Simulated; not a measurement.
# Simulated STM of Ir(100)-p(2x2)-Sn surface alloy, part 2 of 2

Wanted: filled- and empty-state images of Ir(100)-p(2x2)-Sn surface alloy.

Plane-wave DFT, PBEsol, built-in PAW (the session's first sound run).

So far, work function, upper face (eV): step 2 (relaxation) 5.03; step 3 (images and spectra) 5.04.

## Step 5: A changed input: efield.amplitude = 0.1

Another changed input: it repeats the earlier run that gave the images with efield.amplitude to 0.1; its output block differs too.

File input.yaml:

```yaml
crystal:
  lattice:
    - [5.4305800795, 0.0, 0.0]
    - [0.0, 5.4305800795, 0.0]
    - [0.0, 0.0, 23.06]
  atoms:
    - { symbol: Ir, position: [0.25, 0.25, 0.3686036427] }
    - { symbol: Ir, position: [0.25, 0.75, 0.3686036427] }
    - { symbol: Ir, position: [0.75, 0.25, 0.3686036427] }
    - { symbol: Ir, position: [0.75, 0.75, 0.3686036427] }
    - { symbol: Ir, position: [0.0, 0.0, 0.4518647008] }
    - { symbol: Ir, position: [0.0, 0.5, 0.4518647008] }
    - { symbol: Ir, position: [0.5, 0.0, 0.4518647008] }
    - { symbol: Ir, position: [0.5, 0.5, 0.4518647008] }
    - { symbol: Ir, position: [0.2500406877, 0.2500406877, 0.5343547319] }
    - { symbol: Ir, position: [0.2500406877, 0.7499593123, 0.5343547319] }
    - { symbol: Ir, position: [0.7499593123, 0.2500406877, 0.5343547319] }
    - { symbol: Ir, position: [0.7499593123, 0.7499593123, 0.5343547319] }
    - { symbol: Ir, position: [0.0, 0.0, 0.6133762907] }
    - { symbol: Ir, position: [0.0, 0.5, 0.6143831344] }
    - { symbol: Ir, position: [0.5, 0.0, 0.6143831344] }
    - { symbol: Sn, position: [0.5, 0.5, 0.638478222] }
kpoints:
  mp_grid: { grid: [12, 12, 1] }
hamiltonian:
  xc: pbesol
scf:
  occupations: { method: fermi_dirac, width: 0.05 }
  convergence: { dr2_threshold: 1.0e-09 }
  n_extra_bands: 31
efield:
  axis: 3
  dipole_correction: true
  ramp_position: 0.97
  ramp_width: 0.06
  amplitude: 0.1
output:
  band_densities: [{ e_range: [-0.5, 0] }, { e_range: [0, 0.5] }]
  write_potential: true
  write_density: true
  volumetric_format: npy
```

On the command line:

```console
dft run input.yaml --threads 4 --pin off --max-ram 6144MiB --backend cpu --events-out ev --progress --plain --runs-dir out
```

Wall time 2.5 min (4 threads of Arm Neoverse V2, shared host); peak memory 4.4 GiB; 9.8 min of CPU time.

Numbers from this step:

```
energy at zero smearing  : -182924.7944 eV
dipole along the normal  : 0.2470 e·Å
decay constant at -0.5 V : 1.301 Å⁻¹
decay constant at +0.5 V : 1.285 Å⁻¹
```

Tip height over the top atom over a1 and a2. Constant current at the density 6.618e-05 e/Å^3, sample bias -0.5 V.

Ten even steps from '0' (2.94 Å) to '9' (3.08 Å):
```
99865445677765445689
88754334566654334578
76543223455543223456
65431001344431001345
54320001233321000234
54320000223220000234
65431101233321011345
76543222344432223456
77654323445443234567
87654333455543334567
77654323445443234567
76543222344432223456
65431101233321011345
54320000223220000234
54320001233321000234
65431001344431001345
76543223455543223456
88754334566654334578
99865445677765445689
99876556778776556789
```
Columns: a1 from 0 to 0.95; rows upwards: a2 from 0 to 0.95.

Tip height over the top atom over a1 and a2. Constant current at the density 6.358e-05 e/Å^3, sample bias +0.5 V.

Ten even steps from '_' (2.76 Å) to '@' (3.24 Å):
```
__________..--==++******++==--..________
__________..--==++******++==--..________
__________..::==++******++==::..________
__________..::==++******++==::..________
..........::--==****##****==--::........
------::::--==++**######**++==--::::----
============++**##%%%%%%##**++==========
++++++++++****##%%@@@@@@%%##****++++++++
************##%%@@@@@@@@@@%%##**********
**********####%%@@@@@@@@@@%%####********
************##%%@@@@@@@@@@%%##**********
++++++++++****##%%@@@@@@%%##****++++++++
============++**##%%%%%%##**++==========
------::::--==++**######**++==--::::----
..........::--==****##****==--::........
__________..::==++******++==::..________
__________..::==++******++==::..________
__________..--==++******++==--..________
__________..--==++******++==--..________
..________..--==++******++==--..________
```
Columns: a1 from 0 to 0.95; rows upwards: a2 from 0 to 0.95.

```csv
quantity,this run,earlier run,difference
dipole along the normal (e·Å),0.2470,0.09806,0.15
decay constant at -0.5 V (Å⁻¹),1.301,1.267,0.035
"corrugation at -0.5 V, setpoint from 3 Å (Å)",0.1488,0.1492,-3.8e-4
decay constant at +0.5 V (Å⁻¹),1.285,1.249,0.036
"corrugation at +0.5 V, setpoint from 3 Å (Å)",0.4812,0.4902,-0.0090
```

The applied field differs between the two, so the dipoles differ in any case.

Besides the dipole, what moves beyond 0.01 in its unit (for the dipole 0.5 % and 5e-5 e·Å, for corrugations under 0.1 Å a tenth of their size): decay constant at +0.5 V (+0.0358 Å⁻¹) and decay constant at -0.5 V (+0.0346 Å⁻¹).

## Step 6: Summary of results

| Property | Result |
| --- | --- |
| work function | 5.04 eV |
| filled states, sample bias -0.1 V, setpoint the mean density at 3 Å | corrugation 0.27 Å, highest over Sn |
| filled states, sample bias -0.1 V, setpoint the mean density at 5 Å | corrugation 0.043 Å, highest over Sn |
| filled states, sample bias -0.5 V, setpoint the mean density at 3 Å | corrugation 0.15 Å, highest over Ir |
| filled states, sample bias -0.5 V, setpoint the mean density at 5 Å | corrugation 0.14 Å, highest over Ir |
| filled states, sample bias -1 V, setpoint the mean density at 3 Å | corrugation 0.13 Å, highest over Ir |
| filled states, sample bias -1 V, setpoint the mean density at 5 Å | corrugation 0.11 Å, highest over Ir |
| empty states, sample bias +0.1 V, setpoint the mean density at 3 Å | corrugation 0.36 Å, highest over Sn |
| empty states, sample bias +0.1 V, setpoint the mean density at 5 Å | corrugation 0.26 Å, highest over Sn |
| empty states, sample bias +0.5 V, setpoint the mean density at 3 Å | corrugation 0.49 Å, highest over Sn |
| empty states, sample bias +0.5 V, setpoint the mean density at 5 Å | corrugation 0.33 Å, highest over Sn |
| empty states, sample bias +1 V, setpoint the mean density at 3 Å | corrugation 0.48 Å, highest over Sn |
| empty states, sample bias +1 V, setpoint the mean density at 5 Å | corrugation 0.32 Å, highest over Sn |

**Reading.** The bright spots lie over Sn or, by bias and height, over Ir in the filled states and over Sn in the empty states, with corrugations from 0.043 to 0.49 Å. Between 3 and 5 Å the density falls as exp(−2κz) with κ from 1.21 to 1.28 Å⁻¹, so the current drops by a factor of 11 to 13 per ångström. Windows of 0.1 eV or less hold few states of the mesh, so their images are sensitive to sampling. The Tersoff-Hamann model takes an s-wave tip and leaves out forces between tip and sample. The in-plane cell was held at the value typed in, not relaxed. Spin-orbit coupling is left out, which matters for the bands of elements this heavy.

[Logs are printed without paths, hosts, clocks, repeated set-up lines and the standing remarks that a program may print on its own settings, such as how far it seeks lower states.]

[Hosts, paths, dates, database ids (printed as entryN), source tags and the programs' standing remarks are cut or masked in the printed files.]
